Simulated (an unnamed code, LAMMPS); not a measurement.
# Liquid 67SiO2-18Na2O-15SrO (mol %) at 3300 K (111 atoms): cheaper and dearer calculations compared, part 3 of 4

One fixed geometry of liquid 67SiO2-18Na2O-15SrO (mol %) at 3300 K (111 atoms) is solved on a ladder of settings. A setting counts as converged where the r.m.s. difference of forces stays under 1 % of the r.m.s. force.

unnamed code; Kohn-Sham DFT, PBE, PAW (set soft_2), plane waves.

The cell: 26 Si, 14 Na, 6 Sr and 65 O. The starting topology of bonds comes from the classical model. Sampling is at Γ alone, for a cell whose shortest periodic width is 12 Å.

So far. Step 6 (Cutoff 250 eV): Forces differ from the reference by 161 meV/Å r.m.s., 4.9 % of their size, over a tolerance of 1 %; the energy by +1170 meV/atom and the pressure by +0.83 GPa. The setting is coarser than the default on purpose. Step 7 (Functional HSE06): Forces differ from the reference by 312 meV/Å r.m.s., 9.4 % of their size; the pressure by -4.3 GPa. It took 1.9 min and 38 cycles; the reference's time can't be set against it, since the two runs asked for unlike analyses.

**8. Functional HSE06**

Level of this step: Kohn-Sham DFT, HSE06, PAW (set soft_2), plane waves (unnamed code).

HSE06 mixes in a quarter of exact exchange at short range, which counters self-interaction, at a higher cost.

The input, input.yaml:

```yaml
crystal:
  lattice:
    - [11.68, 0.0, 0.0]
    - [0.0, 11.68, 0.0]
    - [0.0, 0.0, 11.68]
  atoms:
    [... the 111 atom lines of step 3 ...]
kpoints:
  mp_grid: { grid: [1, 1, 1] }
hamiltonian:
  xc: hse06
scf:
  occupations: { method: fermi_dirac, width: 0.284 }
output:
  forces: true
  stress: true
  populations: true
  dos:
    method: { smearing: { sigma: 0.08 } }
    de: 0.1
    projected: { site_lists: { Na: [Na], O: [O], Si: [Si], Sr: [Sr] } }
  eigenvalues: true
```

Started as:

```sh
$ dft run input.yaml --threads 8 --pin off --max-ram 15872MiB --backend cpu --events-out ev --progress --plain --runs-dir out
```

Numbers of over 12 decimals in the logs are rounded to 6 here.

What it wrote:

```text
[...]
Crystal: 111 atoms, lattice volume = 1593.414 Å³
Basis set: ecut = 420 eV, 31103 PW (Γ), exchange–correlation on 160×160×160 points (8 copies of the dense FFT grid, shifted against one another)
Bands: 485, of which v1, the nominal top of the filled ones, is band 340 counted from 1 (339 counted from 0)
Symmetry: 1 space group operations
[...]
k-points: 1
[...]
SCF iter   1: F=—  HF=-95554.554147 eV  |F-HF|=—  |Δ(HF+E_count)|=         —  Δρ=5.03e-3  dr2=7.12e-1  ethr=1.77e-3  ⟨swp⟩=14.0  Hψ=2740  notcnv=0
[...]
SCF iter  17: F=—  HF=-95554.489186 eV  |F-HF|=—  |Δ(HF+E_count)|=   2.20e-9  Δρ=2.81e-7  dr2=1.45e-9  ethr=5.27e-12 (applied; sched 1.00e-12)  ⟨swp⟩=3.0  Hψ=847  notcnv=0
SCF iter  18: F=-95554.489186 eV  HF=-95554.489186 eV  |F-HF|=3.06e-10  |Δ(HF+E_count)|=   1.15e-9  Δρ=1.55e-7  dr2=3.82e-10  ethr=5.21e-12 (applied; sched 1.00e-12)  ⟨swp⟩=3.0  Hψ=842  notcnv=0
SCF 1 converged in 18 iterations: F = -95554.489186 eV  dr2 = 3.82e-10
[...]
Frozen-core exchange: fock
[...]
SCF iter   1: F=—  HF=-95575.314860 eV  |F-HF|=—  |Δ(HF+E_count)|=         —  Δρ=9.94e-3  dr2=3.17e0  ethr=4.12e-4  ⟨swp⟩=6.0  Hψ=2185  notcnv=0
[...]
SCF iter  12: F=—  HF=-95574.795545 eV  |F-HF|=—  |Δ(HF+E_count)|=   1.75e-3  Δρ=5.32e-5  dr2=1.89e-4  ethr=1.32e-7  ⟨swp⟩=6.0  Hψ=877  notcnv=0  defer=4
SCF iter  13: F=-95574.795630 eV  HF=-95574.795643 eV  |F-HF|=1.26e-5  |Δ(HF+E_count)|=   9.81e-5  Δρ=3.57e-5  dr2=3.94e-5  ethr=1.62e-8  ⟨swp⟩=6.0  Hψ=1057  notcnv=0  defer=7
SCF 2 stopped early in 13 iterations: F = -95574.795630 eV  dr2 = 3.94e-5
[...]
hybrid outer 1: dexx = +2.973e-1 eV, tail = 3.55e-4 eV
[...]
Frozen-core exchange: fock
SCF iter   1: F=—  HF=-95574.791738 eV  |F-HF|=—  |Δ(HF+E_count)|=         —  Δρ=4.37e-5  dr2=1.46e-5  ethr=2.61e-7  ⟨swp⟩=20.0  Hψ=1386  notcnv=3
[...]
SCF iter   6: F=—  HF=-95574.791743 eV  |F-HF|=—  |Δ(HF+E_count)|=   1.14e-8  Δρ=1.99e-6  dr2=6.40e-8  ethr=2.80e-11  ⟨swp⟩=6.0  Hψ=1019  notcnv=0  defer=13
SCF iter   7: F=-95574.791743 eV  HF=-95574.791743 eV  |F-HF|=5.68e-10  |Δ(HF+E_count)|=   8.60e-9  Δρ=7.02e-7  dr2=3.45e-9  ethr=8.84e-12  ⟨swp⟩=6.0  Hψ=924  notcnv=0  defer=13
SCF 3 converged in 7 iterations: F = -95574.791743 eV  dr2 = 3.45e-9
[...]
Free energy (F): -95574.791743 eV
Frozen-core exchange: fock
[...]
Internal energy: -95574.093063 eV  (E = F + TS)
E sigma→0 (E₀):  -95574.442403 eV
Entropy (-TS):   -0.698680 eV (-6.294 meV/atom)
Fermi energy:    5.710087 eV
[...]
Σ components = -95574.791743   (vs F -95574.791743, Δ=0.00e0)
--- Forces (eV/Å), atoms counted from 1 ---
  atom   1  Si     1.63963174    -8.78864953     4.09331201
  atom   2  Si    -4.16186605    -5.43613700    -0.42175043
  atom   3  Si    -4.33751911    -2.62748619    -6.14433726
  atom   4  Si    -4.52613678     0.49619256     6.77830742
[...]
atom 111  O      0.03622830    -3.31742704     2.18752421
  max |Σ_I F_I| component: 1.70e-4 eV/Å
--- Stress (GPa, compression-positive) ---
        5.934980       1.314488       1.174554
        1.314488       5.929227      -2.956142
        1.174553      -2.956141       2.125862
  P = ⅓ Tr σ = 4.6634 GPa (46.634 kbar)
--- Band table (eV) ---
[...]
--- Löwdin populations: 111 sites ---
  site symbol       q [e]
     0     Si      2.2695
     1     Si      2.2410
     2     Si      2.2532
[...]
110      O      7.0695
  spilling = 0.011736 (of n_electrons = 680.000000)
```

The job ended after 1.9 min (8 threads of AMD EPYC 9B45 (Zen 5), shared host; peak memory 6.8 GiB).

Forces differ from the reference by 312 meV/Å r.m.s., 9.4 % of their size; the pressure by -4.3 GPa. It took 1.9 min and 38 cycles; the reference's time can't be set against it, since the two runs asked for unlike analyses.

Read from the output:

* free energy: -95574.7917 eV
* free energy per atom: -861.0342 eV/atom
* SCF cycles: 38
* pressure: 4.663 GPa
* r.m.s. force component: 3.285 eV/Å
* longest force: 19.43 eV/Å
* Fermi energy: 5.71 eV
* levels partly filled by over 2 per cent: 3
* spilling of the projection: 0.01174

Length of the force by element:

```tsv
element	coordination	atoms	mean length of the force (eV/Å)	spread	least	most
Na	all	14	1.41	0.688	0.376	3.09
O	all	65	4.45	3.39	0.173	19.4
Si	all	26	6.95	3.02	0.758	13.9
Sr	all	6	2.06	0.520	1.51	2.95
```

Löwdin charges by element (they lack the spilled electrons, 0.072 e an atom on average):

```tsv
element	coordination	atoms	mean charge (e)	spread	least	most
Na	all	14	0.792	0.023	0.760	0.847
O	all	65	-0.902	0.0926	-1.09	-0.747
Si	all	26	1.71	0.0724	1.58	1.84
Sr	all	6	1.83	0.0262	1.79	1.86
```

States in the cell by windows of 1 eV, zero at the Fermi level; the larger projections on atomic orbitals stand beside the total:

```tsv
from (eV)	to (eV)	total	O p	Si p
-10	-9	26.5	20.3	4.1
-9	-8	30.4	24.6	3.3
-8	-7	51.6	43.4	3.9
-7	-6	50.8	44.8	2.6
-6	-5	54.8	49.9	1.9
-5	-4	48.6	45.0	1.2
-4	-3	46.0	42.9	1.1
-3	-2	24.6	23.1	0.5
-2	-1	10.0	9.4	0.2
-1	0	2.0	1.8	0.1
0	1	3.1	0.4	0.6
1	2	5.3	0.7	0.7
2	3	11.5	1.3	1.5
3	4	21.7	2.1	3.5
4	5	37.1	2.9	6.9
```

The curve was stored every 0.100 eV, coarse against its broadening of 0.08 eV, so these counts are rough.

Between -26 and -10 eV lie 207 more states.

The stored curve holds about 552 of the 680 electrons; the rest, give or take the few that broadening carries across the Fermi level, lie in deeper levels below its range.

The levels nearest the highest filled one (over half full), pooled over k-points and spins:

```tsv
level less the highest filled one (eV)	occupation
-1.41	2.00
-1.26	2.00
-1.13	1.99
-1.10	1.99
-0.871	1.98
0	1.67
0.981	0.277
1.42	0.066
1.70	0.025
2.36	0.003
2.46	0.002
2.95	0
```

**9. Cutoff 200 eV**

A lower cutoff means fewer plane waves; the question is what that does to the forces. It goes from 420 to 200 eV.

This step: Kohn-Sham DFT, PBE, PAW (set soft_2), plane waves (unnamed code).

input.yaml, the sections that differ from step 8:

```yaml
hamiltonian:
  xc: pbe
output:
  forces: true
  stress: true
  populations: true
  dos:
    method: { smearing: { sigma: 0.15 } }
    de: 0.1
    projected: { site_lists: { Na: [Na], O: [O], Si: [Si], Sr: [Sr] } }
  eigenvalues: true
basis:
  ecutwfc: "200 eV"
# crystal, kpoints, scf: as in step 8
```

What it wrote:

```text
[...]
Crystal: 111 atoms, lattice volume = 1593.414 Å³
Basis set: ecut = 200 eV, 10251 PW (Γ), exchange–correlation on 108×108×108 points (8 copies of the dense FFT grid, shifted against one another)
Bands: 485, of which v1, the nominal top of the filled ones, is band 340 counted from 1 (339 counted from 0)
Symmetry: 1 space group operations
[...]
k-points: 1
[...]
SCF iter   1: F=—  HF=-95123.578835 eV  |F-HF|=—  |Δ(HF+E_count)|=         —  Δρ=1.28e-1  dr2=1.19e2  ethr=1.77e-3  ⟨swp⟩=8.0  Hψ=2469  notcnv=0  defer=3
[...]
SCF iter  17: F=-95086.497574 eV  HF=-95086.497574 eV  |F-HF|=1.54e-8  |Δ(HF+E_count)|=   1.02e-8  Δρ=1.20e-6  dr2=3.35e-8  ethr=1.47e-11  ⟨swp⟩=14.0  Hψ=2201  notcnv=0
SCF 1 converged in 17 iterations: F = -95086.497574 eV  dr2 = 3.35e-8
[...]
SCF converged after 17 iterations
Free energy (F): -95086.497574 eV
[...]
Internal energy: -95084.910473 eV  (E = F + TS)
E sigma→0 (E₀):  -95085.704023 eV
Entropy (-TS):   -1.587102 eV (-14.298 meV/atom)
Fermi energy:    5.724275 eV
[...]
--- Forces (eV/Å), atoms counted from 1 ---
  atom   1  Si     1.01005275    -8.08412170     3.51570353
  atom   2  Si    -3.17785783    -5.34243964    -0.51070022
  atom   3  Si    -3.43522029    -2.48336120    -5.15854747
  atom   4  Si    -3.53650474     0.26006609     6.43057383
  atom   5  Si     2.69552002    -2.72244487     3.69879885
  atom   6  Si     0.90180605    -1.64466635    -3.69776116
  atom   7  Si     2.66065358     2.12936240    -0.80059247
  atom   8  Si    -8.26886724    -9.08622329    -5.44714610
  atom   9  Si     2.55510832    -3.82064083    -3.90092963
  atom  10  Si     5.52156412    -0.57597998     1.32249826
  atom  11  Si     5.01901205    -4.41781420     0.78335469
  atom  12  Si     4.07131997    -4.27885974    -0.59763701
  atom  13  Si     4.41094023    -2.62615218     2.85202210
  atom  14  Si     3.87674808     3.17521976    -1.99306077
[...]
atom 110  O      0.63846509    -2.49098500    10.52447092
  atom 111  O      0.04774530    -3.28127633     2.49808193
  max |Σ_I F_I| component: 3.41e-3 eV/Å
--- Stress (GPa, compression-positive) ---
       10.225411       1.527610       1.175837
        1.527611      10.154604      -2.389112
        1.175834      -2.389112       7.180073
  P = ⅓ Tr σ = 9.1867 GPa (91.867 kbar)
--- Band table (eV) ---
[...]
--- Löwdin populations: 111 sites ---
  site symbol       q [e]
     0     Si      2.2655
     1     Si      2.2622
     2     Si      2.2459
[...]
110      O      7.0907
  spilling = 0.009884 (of n_electrons = 680.000000)
```

Wall time 3.9 s (8 threads); peak memory 1.2 GiB; 27 s of CPU time.

Forces differ from the reference by 496 meV/Å r.m.s., 15 % of their size, far over a tolerance of 1 %; the energy by +4217 meV/atom and the pressure by +0.26 GPa. The setting is coarser than the default on purpose.

**10. A run with a doubtful setting**

A doubtful change is made on purpose, to see how the program answers.

The input, input.yaml:

```yaml
crystal:
  lattice:
    - [11.68, 0.0, 0.0]
    - [0.0, 11.68, 0.0]
    - [0.0, 0.0, 11.68]
  atoms:
    - { symbol: Xx, position: [0.69885, 0.21122, 0.71434] }
    - { symbol: Si, position: [0.9285, 0.22779, 0.8749] }
    - { symbol: Si, position: [0.29372, 0.40956, 0.62558] }
    - { symbol: Si, position: [0.28952, 0.87079, 0.84465] }
    - { symbol: Si, position: [0.25432, 0.04602, 0.27055] }
    - { symbol: Si, position: [0.45279, 0.35739, 0.08907] }
    - { symbol: Si, position: [0.74808, 0.70345, 0.51777] }
    - { symbol: Si, position: [0.53051, 0.99452, 0.22527] }
    - { symbol: Si, position: [0.05395, 0.41888, 0.75561] }
    - { symbol: Si, position: [0.58675, 0.57365, 0.34301] }
    - { symbol: Si, position: [0.13679, 0.48096, 0.42301] }
    - { symbol: Si, position: [0.97456, 0.60573, 0.5974] }
    - { symbol: Si, position: [0.6987, 0.4448, 0.72498] }
    - { symbol: Si, position: [0.453, 0.4402, 0.82965] }
    - { symbol: Si, position: [0.29726, 0.82794, 0.45185] }
    - { symbol: Si, position: [0.63792, 0.8619, 0.95791] }
    - { symbol: Si, position: [0.45702, 0.66382, 0.98247] }
    - { symbol: Si, position: [0.13713, 0.81106, 0.67298] }
    - { symbol: Si, position: [0.99697, 0.62353, 0.21942] }
    - { symbol: Si, position: [0.71042, 0.92532, 0.65701] }
    - { symbol: Si, position: [0.34576, 0.59522, 0.34271] }
    - { symbol: Si, position: [0.96746, 0.00859, 0.65985] }
    - { symbol: Si, position: [0.51734, 0.94011, 0.47694] }
    - { symbol: Si, position: [0.86915, 0.82814, 0.10789] }
    - { symbol: Si, position: [0.67214, 0.50421, 0.11852] }
    - { symbol: Si, position: [0.90492, 0.38149, 0.16898] }
    - { symbol: Na, position: [0.0054, 0.18379, 0.39157] }
    - { symbol: Na, position: [0.74647, 0.0594, 0.12183] }
    - { symbol: Na, position: [0.18094, 0.79366, 0.14411] }
    - { symbol: Na, position: [0.24587, 0.57173, 0.97781] }
    - { symbol: Na, position: [0.42506, 0.12096, 0.66319] }
    - { symbol: Na, position: [0.65857, 0.66729, 0.7872] }
    - { symbol: Na, position: [0.16903, 0.40061, 0.06139] }
    - { symbol: Na, position: [0.13175, 0.28466, 0.24941] }
    - { symbol: Na, position: [0.71566, 0.32104, 0.9374] }
    - { symbol: Na, position: [0.35906, 0.09268, 0.97765] }
    - { symbol: Na, position: [0.83442, 0.97008, 0.85262] }
    - { symbol: Na, position: [0.54392, 0.10611, 0.91766] }
    - { symbol: Na, position: [0.14508, 0.11814, 0.65588] }
    - { symbol: Na, position: [0.64912, 0.29593, 0.22936] }
    - { symbol: Sr, position: [0.9992, 0.08359, 0.14859] }
    - { symbol: Sr, position: [0.4931, 0.76616, 0.68224] }
    - { symbol: Sr, position: [0.02704, 0.68311, 0.91536] }
    - { symbol: Sr, position: [0.37723, 0.21945, 0.37677] }
    - { symbol: Sr, position: [0.85433, 0.40375, 0.43051] }
    - { symbol: Sr, position: [0.00243, 0.88821, 0.39469] }
    - { symbol: O, position: [0.00103, 0.32432, 0.83048] }
    - { symbol: O, position: [0.82213, 0.76325, 0.4188] }
    - { symbol: O, position: [0.21745, 0.51908, 0.31163] }
    - { symbol: O, position: [0.45909, 0.55768, 0.38716] }
    - { symbol: O, position: [0.97802, 0.46168, 0.65633] }
    - { symbol: O, position: [0.53901, 0.9175, 0.33399] }
    - { symbol: O, position: [0.79412, 0.47527, 0.83753] }
    - { symbol: O, position: [0.30307, 0.71327, 0.35472] }
    - { symbol: O, position: [0.19782, 0.02624, 0.16021] }
    - { symbol: O, position: [0.68364, 0.76702, 0.6302] }
    - { symbol: O, position: [0.55454, 0.43872, 0.11001] }
    - { symbol: O, position: [0.73493, 0.07261, 0.66903] }
    - { symbol: O, position: [0.398, 0.06112, 0.25805] }
    - { symbol: O, position: [0.82482, 0.91825, 0.20304] }
    - { symbol: O, position: [0.64548, 0.45266, 0.34362] }
    - { symbol: O, position: [0.20774, 0.77175, 0.79604] }
    - { symbol: O, position: [0.07814, 0.35032, 0.43915] }
    - { symbol: O, position: [0.69749, 0.31515, 0.64624] }
    - { symbol: O, position: [0.51534, 0.23932, 0.08145] }
    - { symbol: O, position: [0.66645, 0.93066, 0.81688] }
    - { symbol: O, position: [0.99258, 0.09255, 0.76904] }
    - { symbol: O, position: [0.76226, 0.84278, 0.01146] }
    - { symbol: O, position: [0.25228, 0.92756, 0.37718] }
    - { symbol: O, position: [0.06941, 0.93163, 0.65995] }
    - { symbol: O, position: [0.84805, 0.61527, 0.57083] }
    - { symbol: O, position: [0.54818, 0.94195, 0.09029] }
    - { symbol: O, position: [0.38096, 0.92881, 0.78169] }
    - { symbol: O, position: [0.03919, 0.53984, 0.47761] }
    - { symbol: O, position: [0.88534, 0.16126, 0.98966] }
    - { symbol: O, position: [0.4718, 0.57648, 0.87532] }
    - { symbol: O, position: [0.91029, 0.68808, 0.13709] }
    - { symbol: O, position: [0.43261, 0.8548, 0.50779] }
    [... 27 atom lines left out ...]
    - { symbol: O, position: [0.10824, 0.52239, 0.79817] }
    - { symbol: O, position: [0.95818, 0.49627, 0.24521] }
    - { symbol: O, position: [0.55415, 0.77034, 0.9266] }
    - { symbol: O, position: [0.64267, 0.9399, 0.53569] }
    - { symbol: O, position: [0.48676, 0.64096, 0.09575] }
    - { symbol: O, position: [0.92215, 0.28099, 0.25164] }
kpoints:
  mp_grid: { grid: [1, 1, 1] }
hamiltonian:
  xc: pbe
scf:
  occupations: { method: fermi_dirac, width: 0.284 }
  max_iter: 75
output:
  forces: true
```

What it wrote:

```text
Error: YAML parse error: error: line 7 column 17: `Xx` is not an element symbol (H … Og, case-exact)
 --> <input>:7:17
  |
5 |     - [0.0, 0.0, 11.68]
6 |   atoms:
7 |     - { symbol: Xx, position: [0.69885, 0.21122, 0.71434] }
  |                 ^ `Xx` is not an element symbol (H … Og, case-exact)
8 |     - { symbol: Si, position: [0.9285, 0.22779, 0.8749] }
9 |     - { symbol: Si, position: [0.29372, 0.40956, 0.62558] }
  |
```

The job ended after 0.01 s (8 threads; peak memory 0.026 GiB).

The run ended with an error.

The program's message: “Error: YAML parse error: error: line 7 column 17: `Xx` is not an element symbol (H … Og, case-exact)”

The fault in the input: an unknown element (crystal.atoms[0].symbol = "Xx"). The fix is to type the element's symbol rightly.

**11. The ladder side by side**

Differences are against the plane-wave reference (Kohn-Sham DFT, PBE, PAW (set soft_2), plane waves), whose r.m.s. force component is 3.31 eV/Å. Energies are set beside the reference only for runs with its functional, potentials and electron count. The program adds a Pulay correction for the finite basis to its stress, so pressure follows the cutoff otherwise than in a code without one. Times are for 8 threads of AMD EPYC 9B45 (Zen 5), shared host. The reference's time includes ELF and grids, which some other runs skip.

```tsv
run	Δ force, r.m.s. (meV/Å)	share of r.m.s. force (%)	Δ energy (meV/atom)	Δ pressure (GPa)	cycles	time	host memory (GiB)
reference	-	-	-	-	12	7.9 s	2.5
support functions medium	1.12	0.0338	-4.51	0.0063	15	56 s	4.5
JTH PAW set (1440 eV)	134	4.06	-	-0.982	16	68 s	15
cutoff 250 eV	161	4.89	1170	0.833	14	4.3 s	1.4
functional HSE06	312	9.43	-	-4.27	38	1.9 min	6.8
functional HSE06	312	9.43	-	-4.27	38	1.9 min	6.8
cutoff 200 eV	496	15.0	4217	0.257	17	3.9 s	1.2
```

(Part 3 of 4 ends here.)

[Logs are printed without paths, hosts, clocks, repeated set-up lines and the standing remarks that a program may print on its own settings, such as how far it seeks lower states.]

[Hosts, paths, dates, database ids (printed as entryN), source tags and the programs' standing remarks are cut or masked in the printed files.]
